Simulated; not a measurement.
**Os chain started as a zigzag, moments started antiparallel: one chain at several levels of theory**

How many channels does the Os chain started as a zigzag, moments started antiparallel carry, and how sure is the answer?

Calculated with an electronic-structure code; DFT PBE, plane waves, PAW; relaxation of a chain's period, in the first sound run; inputs show where later runs differ.

Report form: the programs' logs are mostly left out.

**1. Starting point**

The cell holds 2 atoms: 2 Os. Cell: a = 9.000 Å, b = 7.500 Å, c = 4.831 Å, α = 90.0°, β = 90.0°, γ = 90.0°. Vacuum lies along a and b. The structure's axis is c.

**2. The relaxed wire, level PBE, cutoff 420 eV**

Band widths follow the bond lengths, so the chain is relaxed first. The atoms and the third cell vector are free; the box across stays fixed as vacuum. Moments are seeded so that a magnetic state can form if it lies lower. A Fermi-Dirac smearing is set since the result may be a metal. The pressure printed is a third of the stress's trace over the whole box, vacuum included; only the stress along the axis is relaxed.

Input file input.yaml:

```yaml
crystal:
  lattice:
    - [9.0, 0.0, 0.0]
    - [0.0, 7.5, 0.0]
    - [0.0, 0.0, 4.8314892281]
  atoms:
    - { symbol: Os, position: [0.428640322, 0.5, 0.0], spin: 1.5 }
    - { symbol: Os, position: [0.571359678, 0.5, 0.5], spin: -1.5 }
magnetization:
  spin_polarized: true
kpoints:
  mp_grid: { grid: [1, 1, 17] }
scf:
  occupations: { method: fermi_dirac, width: 0.05 }
hamiltonian:
  xc: pbe
relax:
  cell: { fix: [a, b, alpha, beta, gamma] }
  max_steps: 60
```

On the command line:

```bash
dft run input.yaml --threads 4 --pin off --max-ram 8192MiB --backend cpu --events-out ev --progress --plain --runs-dir out
```

The job ended after 49 s (4 threads of Arm Neoverse V2, shared host; peak memory 0.61 GiB; 3.1 min of CPU time).

The steps of the relaxation:

```csv
step,energy less that of the first step (eV),largest force component (eV/Å),pressure (GPa),volume (Å³)
1,0.0000,3.5249,-3.64,326.13
2,-1.1262,0.5829,-2.57,319.16
3,-1.8581,0.2842,-2.38,303.26
4,-2.5082,1.9941,-1.33,287.69
5,-3.2558,1.5218,-2.32,271.70
6,-3.5819,0.7195,-0.02,255.83
7,-3.5803,0.7783,-0.17,248.29
8,-3.6053,0.0292,-0.06,252.06
9,-3.6053,0.0057,-0.07,252.00
10*,-3.6025,0.0055,-0.07,252.00
```

Relaxation steps marked * repeat the geometry before them on a plane-wave basis chosen anew for their cell, so energy and pressure can jump there. Relaxation step 7 was tried and not accepted.

The run keeps the 4 symmetry operations that it works with, so distortions that break them were not tested.

```csv
cell as run,before,after,change
c (Å),4.831,3.733,-22.7 %
```

The atoms that moved most (Å, along periodic axes as changes of fractional coordinates times the final cell, across vacuum about the mean position):

```csv
atom,dx,dy,dz,length
Os1,0.027,0.000,0.000,0.027
Os2,-0.027,0.000,0.000,0.027
```

Final coordinates:

```xyz
2
Lattice="9.0000 0.0000 0.0000 0.0000 7.5000 0.0000 0.0000 0.0000 3.7333" Properties=species:S:1:pos:R:3
Os    3.8847    3.7500    0.0000
Os    5.1153    3.7500    1.8666
```

Numbers from this step:

```
energy at zero smearing    : -22761.2821 eV
cell length along the wire : 3.733 Å
```

The cell's length comes to 3.733 Å with no moment. That is -23 % against the start, more than a small adjustment.

The cell shrank by 22.7 % in its periodic edges. From the first step to the last the energy fell by 3.602 eV, across changes of basis, and the largest move was 0.027 Å (Os1 and 1 other atom alike).

**3. The wire at its relaxed period, level PBE, cutoff 420 eV**

This step: DFT PBE, plane waves, PAW; channels and complex bands of a perfect chain.

At the relaxed period the Bloch states of the perfect chain are found at each energy: those that move forward count the open channels, and those that decay describe how a disturbance dies away inside the wire itself. An energy step of 0.035 eV is under the 0.039 eV that the program asks for its thermal average at 300 K.

Input file input.yaml:

```yaml
crystal:
  lattice:
    - [9.0, 0.0, 0.0]
    - [0.0, 7.5, 0.0]
    - [0.0, 0.0, 3.733289844]
  atoms:
    - { symbol: Os, position: [0.431632345, 0.5, 0.0] }
    - { symbol: Os, position: [0.568367655, 0.5, 0.5] }
kpoints:
  mp_grid: { grid: [1, 1, 22] }
  band_path: { path: ["Γ", Z], npoints: 60 }
scf:
  occupations: { method: fermi_dirac, width: 0.05 }
hamiltonian:
  xc: pbe
output:
  transmission:
    e_range: [-2, 2]
    de: 0.035
    kmesh: [1, 1]
    reduced_basis: true
    leads: [[0, 0]]
  dos: { projected: true, e_range: [-6, 4] }
  write_potential: true
  write_density: true
  volumetric_format: npy
  elf: true
```

Wall time 29 s (4 threads); peak memory 0.7 GiB.

This step gave:

* energy at zero smearing: -22761.2756 eV
* channels at the energy nearest the Fermi level, one spin: 3
* conductance of the lead as this run defines it: 3.000 G₀
* band gap: 0 eV

Open channels of the lead, one spin against energy, zero at the Fermi level:

```csv
energy (eV),"open channels of the lead, one spin"
-2.00,3
-1.90,3
-1.79,2
-1.69,2
-1.58,0
-1.48,0
-1.37,2
-1.23,2
-1.12,2
-1.02,3
-0.92,3
-0.81,3
-0.70,3
-0.60,3
-0.49,3
-0.39,3
-0.28,3
-0.18,3
-0.07,3
-0.01,3
0.07,3
0.17,3
0.28,2
0.38,2
0.48,2
0.59,1
0.69,1
0.80,2
0.91,2
1.01,3
1.11,3
1.22,3
1.36,2
1.47,2
1.57,2
1.68,2
1.78,2
1.89,4
1.99,2
```

The slowest values at each energy, most degenerate partners merged, listed up to 1.5 1/Å. The Im kz of the slowest decaying states by energy, zero at the Fermi level:

```csv
energy (eV),decay 1 (Å⁻¹),decay 2 (Å⁻¹),decay 3 (Å⁻¹),decay 4 (Å⁻¹)
-2.000,0.178,0.338,0.732,1.06
-1.790,0.147,0.170,0.313,0.696
-1.615,0.135,0.235,0.284,0.665
-1.405,0.147,0.235,0.304,0.626
-1.195,0.158,0.208,0.357,0.587
-0.985,0.249,0.403,0.547,0.850
-0.810,0.273,0.441,0.512,0.797
-0.600,0.290,0.468,0.499,0.714
-0.390,0.299,0.421,0.589,0.948
-0.215,0.303,0.377,0.571,0.924
-0.005,0.305,0.316,0.543,0.895
0.205,0.210,0.304,0.509,0.864
0.415,0.242,0.300,0.465,0.833
0.590,0.0338,0.166,0.294,0.361
0.800,0.0501,0.283,0.325,0.511
1.010,0.267,0.375,0.632,0.739
1.185,0.250,0.442,0.710,0.757
1.395,0.0710,0.220,0.497,0.675
1.605,0.107,0.173,0.539,0.639
1.815,0.0513,0.0958,0.572,0.603
```

Electronic bands along the path, in eV, zero at the Fermi level:

```csv
point,band 13,band 14,band 15,band 16,band 17,band 18,band 19,band 20
Γ,-2.43,-1.89,-1.04,0.23,0.53,0.70,0.99,1.33
halfway,-2.33,-2.27,-1.25,-0.27,-0.04,0.90,1.67,1.90
Z,-1.67,-1.67,-0.97,-0.97,0.65,0.65,1.95,1.95
```

ELF in the ca plane at fractional y = 0.500, with atoms of Os within 0.2 Å of it. It is the smooth field of the valence electrons, not physical close to the nuclei.

Ten even steps from '0' (0.00) to '9' (0.69), each cell a mean:
```
00000000000000
00000000000000
00000000000000
00000111110000
00011222221000
00112333322100
11122344432111
22223456543222
43325899974234
65447986996356
55557976896565
87656799876667
89865666665688
58964565654797
99953455433699
87532233222367
44322111112334
43321100011233
33211000001223
21110000000111
10000000000000
00000000000000
00000000000000
00000000000000
```
Columns run along c (3.7 Å), rows up along a (9.0 Å). Atoms in or near the plane, at fractional coordinates: Os at (0.00, 0.43), Os at (0.50, 0.57).

Valence density in the ca plane at fractional y = 0.500, with atoms of Os within 0.2 Å of it. It is the smooth field of the valence electrons, not physical close to the nuclei.

Values in e/Å³, 24 rows by 14 columns, each cell a mean:
```
0.0 0.0 0.0 0.0 0.0 0.0 0.0 0.0 0.0 0.0 0.0 0.0 0.0 0.0
0.0 0.0 0.0 0.0 0.0 0.0 0.0 0.0 0.0 0.0 0.0 0.0 0.0 0.0
0.0 0.0 0.0 0.0 0.0 0.0 0.0 0.0 0.0 0.0 0.0 0.0 0.0 0.0
0.0 0.0 0.0 0.0 0.0 0.0 0.0 0.0 0.0 0.0 0.0 0.0 0.0 0.0
0.0 0.0 0.0 0.0 0.0 0.0 0.0 0.0 0.0 0.0 0.0 0.0 0.0 0.0
0.0 0.0 0.0 0.0 0.0 0.0 0.0 0.1 0.0 0.0 0.0 0.0 0.0 0.0
0.0 0.0 0.0 0.1 0.1 0.1 0.2 0.2 0.2 0.1 0.1 0.0 0.0 0.0
0.0 0.1 0.1 0.1 0.2 0.5 0.8 0.9 0.7 0.4 0.2 0.1 0.1 0.1
0.1 0.1 0.2 0.3 0.9 2.3 4.1 4.6 3.6 1.8 0.7 0.3 0.2 0.1
0.3 0.3 0.3 0.7 2.0 5.1 7.4 7.7 7.0 4.2 1.6 0.5 0.3 0.3
0.7 0.7 0.7 1.0 2.2 5.2 7.5 7.8 7.1 4.4 1.8 0.8 0.7 0.7
3.2 2.6 1.6 1.2 1.5 2.9 4.7 5.2 4.2 2.4 1.4 1.2 1.8 2.8
7.1 6.1 3.7 1.5 1.0 1.0 1.3 1.5 1.3 1.0 1.0 2.0 4.4 6.5
7.9 7.4 4.8 1.6 0.7 0.5 0.4 0.4 0.4 0.5 0.8 2.4 5.6 7.6
6.6 5.6 3.2 1.0 0.4 0.2 0.2 0.2 0.2 0.2 0.4 1.5 3.8 5.9
2.2 1.7 0.9 0.3 0.2 0.1 0.1 0.1 0.1 0.1 0.2 0.5 1.1 1.8
0.4 0.3 0.2 0.1 0.1 0.0 0.0 0.0 0.0 0.0 0.1 0.1 0.2 0.3
0.1 0.1 0.1 0.0 0.0 0.0 0.0 0.0 0.0 0.0 0.0 0.0 0.1 0.1
0.0 0.0 0.0 0.0 0.0 0.0 0.0 0.0 0.0 0.0 0.0 0.0 0.0 0.0
0.0 0.0 0.0 0.0 0.0 0.0 0.0 0.0 0.0 0.0 0.0 0.0 0.0 0.0
0.0 0.0 0.0 0.0 0.0 0.0 0.0 0.0 0.0 0.0 0.0 0.0 0.0 0.0
0.0 0.0 0.0 0.0 0.0 0.0 0.0 0.0 0.0 0.0 0.0 0.0 0.0 0.0
0.0 0.0 0.0 0.0 0.0 0.0 0.0 0.0 0.0 0.0 0.0 0.0 0.0 0.0
0.0 0.0 0.0 0.0 0.0 0.0 0.0 0.0 0.0 0.0 0.0 0.0 0.0 0.0
```
Columns run along c (3.7 Å), rows up along a (9.0 Å). Atoms in or near the plane, at fractional coordinates: Os at (0.00, 0.43), Os at (0.50, 0.57).

Electrostatic potential energy in the ca plane at fractional y = 0.500, with atoms of Os within 0.2 Å of it. With pseudopotentials it is smooth inside the atoms' cores, unlike the true potential.

Ten even steps from '_' (-59 eV) to '@' (3 eV), each cell a mean:
```
@@@@@@@@@@@@@@@@@@@@@@@@@@@@
@@@@@@@@@@@@@@@@@@@@@@@@@@@@
@@@@@@@@@@@@@@@@@@@@@@@@@@@@
@@@@@@@@@@@@@@@@@@@@@@@@@@@@
@@@@@@@@@@@@@@@@@@@@@@@@@@@@
@@@@@@@@@@@@@@@@@@@@@@@@@@@@
@@@@@@@@@@@@@@@@@@@@@@@@@@@@
@@@@@@@@%%##****##%%%%@@@@@@
@@@@@@%%**--::..::==**%%@@@@
@@@@%%##==..______::==%%@@@@
##%%%%##==..______..==##%%##
----++**++--....::==****++--
____::++####**++**####==..__
____..==##%%@@@@@@%%##--____
__..::**%%@@@@@@@@@@%%++::__
====**%%@@@@@@@@@@@@%%##**==
%%%%%%@@@@@@@@@@@@@@@@@@%%%%
@@@@@@@@@@@@@@@@@@@@@@@@@@@@
@@@@@@@@@@@@@@@@@@@@@@@@@@@@
@@@@@@@@@@@@@@@@@@@@@@@@@@@@
@@@@@@@@@@@@@@@@@@@@@@@@@@@@
@@@@@@@@@@@@@@@@@@@@@@@@@@@@
@@@@@@@@@@@@@@@@@@@@@@@@@@@@
@@@@@@@@@@@@@@@@@@@@@@@@@@@@
```
Columns run along c (3.7 Å; values clipped at the 3rd and 97th percentile), rows up along a (9.0 Å). Atoms in or near the plane, at fractional coordinates: Os at (0.00, 0.43), Os at (0.50, 0.57).

By hand: the program gives 3.4434 × 10^14 S/m² over the cell's cross-section of 67.50 Å² = 6.750 × 10^-19 m², so one cell conducts 2.324 × 10^-4 S. Divided by G0 = 2e²/h = 7.748 × 10^-5 S this is 3.00 G0, a resistance of 4.30 kΩ.

At the computed energy nearest the Fermi level there are 3 channels a spin, and the thermal average gives 3.00 G₀.

**4. Relaxation of atoms and period**

This step: DFT RPBE, plane waves, PAW; relaxation of a chain's period.

The relaxation is repeated under another functional. RPBE strengthens the exchange enhancement and tends to longer, weaker bonds than PBE.

Input file input.yaml:

```yaml
crystal:
  lattice:
    - [9.0, 0.0, 0.0]
    - [0.0, 7.5, 0.0]
    - [0.0, 0.0, 4.8314892281]
  atoms:
    - { symbol: Os, position: [0.428640322, 0.5, 0.0], spin: 1.5 }
    - { symbol: Os, position: [0.571359678, 0.5, 0.5], spin: -1.5 }
magnetization:
  spin_polarized: true
kpoints:
  mp_grid: { grid: [1, 1, 17] }
scf:
  occupations: { method: fermi_dirac, width: 0.05 }
hamiltonian:
  xc: rpbe
relax:
  cell: { fix: [a, b, alpha, beta, gamma] }
  max_steps: 60
```

The job ended after 40 s (4 threads; peak memory 0.62 GiB; 2.5 min of CPU time).

Step by step:

```csv
step,energy less that of the first step (eV),largest force component (eV/Å),pressure (GPa),volume (Å³)
1,0.0000,3.3252,-3.43,326.13
2,-1.0263,0.5154,-2.29,319.35
3,-1.6205,0.8138,-1.61,303.55
4,-2.4168,1.0729,-1.95,287.63
5,-2.9981,0.7015,-1.81,271.72
6,-3.1631,2.2486,1.02,255.85
7,-3.2600,0.5256,-0.29,252.64
8,-3.2647,0.0531,-0.10,253.82
9,-3.2651,0.0125,-0.08,253.28
10,-3.2651,0.0019,-0.07,253.22
11*,-3.2620,0.0022,-0.07,253.22
```

Relaxation steps marked * repeat the geometry before them on a plane-wave basis chosen anew for their cell, so energy and pressure can jump there.

Forces are held to the 4 operations that the run works with; a distortion that breaks them can't arise in this run.

```csv
cell as run,before,after,change
c (Å),4.831,3.751,-22.4 %
```

The atoms that moved most (Å, along periodic axes as changes of fractional coordinates times the final cell, across vacuum about the mean position):

```csv
atom,dx,dy,dz,length
Os1,0.025,0.000,0.000,0.025
Os2,-0.025,0.000,0.000,0.025
```

The relaxed structure:

```xyz
2
Lattice="9.0000 0.0000 0.0000 0.0000 7.5000 0.0000 0.0000 0.0000 3.7514" Properties=species:S:1:pos:R:3
Os    3.8831    3.7500    0.0000
Os    5.1169    3.7500    1.8757
```

The cell's length comes to 3.751 Å, +0.5 % against the first run, with no moment. That is -22 % against the start, more than a small adjustment.

**5. The perfect wire, level RPBE, cutoff 420 eV**

This step: DFT RPBE, plane waves, PAW; channels and complex bands of a perfect chain.

The channels are counted again under RPBE, at the period that it gave.

Input file input.yaml:

```yaml
crystal:
  lattice:
    - [9.0, 0.0, 0.0]
    - [0.0, 7.5, 0.0]
    - [0.0, 0.0, 3.7513786453]
  atoms:
    - { symbol: Os, position: [0.431457989, 0.5, 0.0] }
    - { symbol: Os, position: [0.568542011, 0.5, 0.5] }
kpoints:
  mp_grid: { grid: [1, 1, 22] }
  band_path: { path: ["Γ", Z], npoints: 60 }
scf:
  occupations: { method: fermi_dirac, width: 0.05 }
hamiltonian:
  xc: rpbe
output:
  transmission:
    e_range: [-2, 2]
    de: 0.035
    kmesh: [1, 1]
    reduced_basis: true
    leads: [[0, 0]]
  dos: { projected: true, e_range: [-6, 4] }
```

The job ended after 25 s (4 threads; peak memory 0.68 GiB; 83 s of CPU time).

At the computed energy nearest the Fermi level there are 3 channels a spin, and the thermal average gives 3.00 G₀.

**6. The relaxed wire**

This step: DFT PBEsol, plane waves, PAW; relaxation of a chain's period.

The relaxation is repeated under another functional. PBEsol weakens PBE's gradient terms and usually lands between LDA and PBE.

Input file input.yaml:

```yaml
crystal:
  lattice:
    - [9.0, 0.0, 0.0]
    - [0.0, 7.5, 0.0]
    - [0.0, 0.0, 4.8314892281]
  atoms:
    - { symbol: Os, position: [0.428640322, 0.5, 0.0], spin: 1.5 }
    - { symbol: Os, position: [0.571359678, 0.5, 0.5], spin: -1.5 }
magnetization:
  spin_polarized: true
kpoints:
  mp_grid: { grid: [1, 1, 17] }
scf:
  occupations: { method: fermi_dirac, width: 0.05 }
hamiltonian:
  xc: pbesol
relax:
  cell: { fix: [a, b, alpha, beta, gamma] }
  max_steps: 60
```

Wall time 42 s (4 threads); peak memory 0.62 GiB.

Step by step:

```csv
step,energy less that of the first step (eV),largest force component (eV/Å),pressure (GPa),volume (Å³)
1,0.0000,3.8211,-3.93,326.13
2,-1.2687,0.8123,-2.96,319.20
3,-2.1353,0.1972,-2.80,303.30
4,-2.8455,1.9177,-1.45,287.39
5,-3.7295,0.3633,-2.06,271.89
6,-4.0860,0.4939,-0.96,256.03
7,-4.1189,0.7066,0.55,247.49
8,-4.1305,0.1144,-0.13,249.62
9,-4.1307,0.0134,-0.06,249.59
10,-4.1307,0.0004,-0.06,249.56
11*,-4.1284,0.0001,-0.06,249.56
```

Relaxation steps marked * repeat the geometry before them on a plane-wave basis chosen anew for their cell, so energy and pressure can jump there.

The run keeps the 4 symmetry operations that it works with, so distortions that break them were not tested.

```csv
cell as run,before,after,change
c (Å),4.831,3.697,-23.5 %
```

The atoms that moved most (Å, along periodic axes as changes of fractional coordinates times the final cell, across vacuum about the mean position):

```csv
atom,dx,dy,dz,length
Os1,0.031,0.000,0.000,0.031
Os2,-0.031,0.000,0.000,0.031
```

Final coordinates:

```xyz
2
Lattice="9.0000 0.0000 0.0000 0.0000 7.5000 0.0000 0.0000 0.0000 3.6972" Properties=species:S:1:pos:R:3
Os    3.8890    3.7500    0.0000
Os    5.1110    3.7500    1.8486
```

The cell's length comes to 3.697 Å, -1.0 % against the first run, with no moment. That is -23 % against the start, more than a small adjustment.

The cell shrank by 23.5 % in its periodic edges. From the first step to the last the energy fell by 4.128 eV, across changes of basis, and the largest move was 0.031 Å (Os1 and 1 other atom alike).

**7. Bands of the perfect wire, level PBEsol, cutoff 420 eV**

This step: DFT PBEsol, plane waves, PAW; channels and complex bands of a perfect chain.

The channels are counted again under PBEsol, at the period that it gave.

Input file input.yaml:

```yaml
crystal:
  lattice:
    - [9.0, 0.0, 0.0]
    - [0.0, 7.5, 0.0]
    - [0.0, 0.0, 3.6972453419]
  atoms:
    - { symbol: Os, position: [0.432115899, 0.5, 0.0] }
    - { symbol: Os, position: [0.567884101, 0.5, 0.5] }
kpoints:
  mp_grid: { grid: [1, 1, 22] }
  band_path: { path: ["Γ", Z], npoints: 60 }
scf:
  occupations: { method: fermi_dirac, width: 0.05 }
hamiltonian:
  xc: pbesol
output:
  transmission:
    e_range: [-2, 2]
    de: 0.035
    kmesh: [1, 1]
    reduced_basis: true
    leads: [[0, 0]]
  dos: { projected: true, e_range: [-6, 4] }
```

Run time: 29 s. Hardware: 4 threads; peak memory 0.67 GiB; 97 s of CPU time.

At the computed energy nearest the Fermi level there are 3 channels a spin, and the thermal average gives 3.00 G₀.

**8. The relaxed wire, cutoff 500 eV**

This step: DFT r2SCAN, plane waves, PAW; relaxation of a chain's period.

The relaxation is repeated under another functional. r2SCAN also reads the kinetic-energy density; it often gives larger moments and wider gaps than PBE, at a higher cost. Against the first PBE run of this kind, the cutoff is 500 eV against 420.

Input file input.yaml:

```yaml
crystal:
  lattice:
    - [9.0, 0.0, 0.0]
    - [0.0, 7.5, 0.0]
    - [0.0, 0.0, 4.8314892281]
  atoms:
    - { symbol: Os, position: [0.428640322, 0.5, 0.0], spin: 1.5 }
    - { symbol: Os, position: [0.571359678, 0.5, 0.5], spin: -1.5 }
magnetization:
  spin_polarized: true
kpoints:
  mp_grid: { grid: [1, 1, 17] }
scf:
  occupations: { method: fermi_dirac, width: 0.05 }
hamiltonian:
  xc: r2scan
relax:
  cell: { fix: [a, b, alpha, beta, gamma] }
  max_steps: 60
```

Run time: 3.9 min. Hardware: 4 threads; peak memory 1.2 GiB.

Step by step:

```csv
step,energy less that of the first step (eV),largest force component (eV/Å),pressure (GPa),volume (Å³)
1,0.0000,2.4677,-3.16,326.13
2,-1.3075,0.9962,-2.28,315.93
3,-1.7814,0.3935,-0.83,300.11
4,-2.2223,3.0872,-0.21,284.20
5,-2.2642,3.6983,-2.90,277.64
6,-3.1674,0.0588,-1.16,261.74
7,-3.2791,0.6916,-0.18,245.44
8,-3.3745,1.3392,0.73,248.28
9,-3.3987,0.0568,0.08,247.85
10,-3.3994,0.0214,-0.13,249.65
11,-3.3998,0.0058,-0.06,249.05
12*,-3.3972,0.0057,-0.07,249.05
```

Relaxation steps marked * repeat the geometry before them on a plane-wave basis chosen anew for their cell, so energy and pressure can jump there.

The run keeps the 4 symmetry operations that it works with, so distortions that break them were not tested.

```csv
cell as run,before,after,change
c (Å),4.831,3.690,-23.6 %
```

The atoms that moved most (Å, along periodic axes as changes of fractional coordinates times the final cell, across vacuum about the mean position):

```csv
atom,dx,dy,dz,length
Os1,0.023,0.000,0.000,0.023
Os2,-0.023,0.000,0.000,0.023
```

Final coordinates:

```
Os
1.0
     9.00000    0.00000    0.00000
     0.00000    7.50000    0.00000
     0.00000    0.00000    3.68964
Os
2
Direct
  0.43117 0.50000 0.00000
  0.56883 0.50000 0.50000
```

The cell's length comes to 3.690 Å, -1.2 % against the first run, with an absolute moment of 1.06 μB a cell. That is -24 % against the start, more than a small adjustment.

The cell shrank by 23.6 % in its periodic edges. From the first step to the last the energy fell by 3.397 eV, across changes of basis, and the largest move was 0.023 Å (Os1 and 1 other atom alike).

**9. Bands of the perfect wire, level r2SCAN, cutoff 500 eV**

This step: DFT r2SCAN, plane waves, PAW; channels and complex bands of a perfect chain.

The channels are counted again under r2SCAN, at the period that it gave. Its window is narrower, to save time.

Input file input.yaml:

```yaml
crystal:
  lattice:
    - [9.0, 0.0, 0.0]
    - [0.0, 7.5, 0.0]
    - [0.0, 0.0, 3.6896359226]
  atoms:
    - { symbol: Os, position: [0.431167139, 0.5, 0.0], spin: 0.29 }
    - { symbol: Os, position: [0.568832861, 0.5, 0.5], spin: 0.29 }
magnetization:
  spin_polarized: true
kpoints:
  mp_grid: { grid: [1, 1, 22] }
  band_path: { path: ["Γ", Z], npoints: 60 }
scf:
  occupations: { method: fermi_dirac, width: 0.05 }
hamiltonian:
  xc: r2scan
output:
  transmission:
    e_range: [-0.7, 0.7]
    de: 0.035
    kmesh: [1, 1]
    reduced_basis: true
    leads: [[0, 0]]
  dos: { projected: true, e_range: [-6, 4] }
```

Elapsed: 48 s, on 4 threads; peak memory 1 GiB.

At the computed energy nearest the Fermi level there are 2 spin-up and 3 spin-down channels, and the thermal average gives 2.50 G₀.

[end of part 1 of 2]

[Logs are printed without paths, hosts, clocks, repeated set-up lines and the standing remarks that a program may print on its own settings, such as how far it seeks lower states.]

[Hosts, paths, dates, database ids (printed as entryN), source tags and the programs' standing remarks are cut or masked in the printed files.]
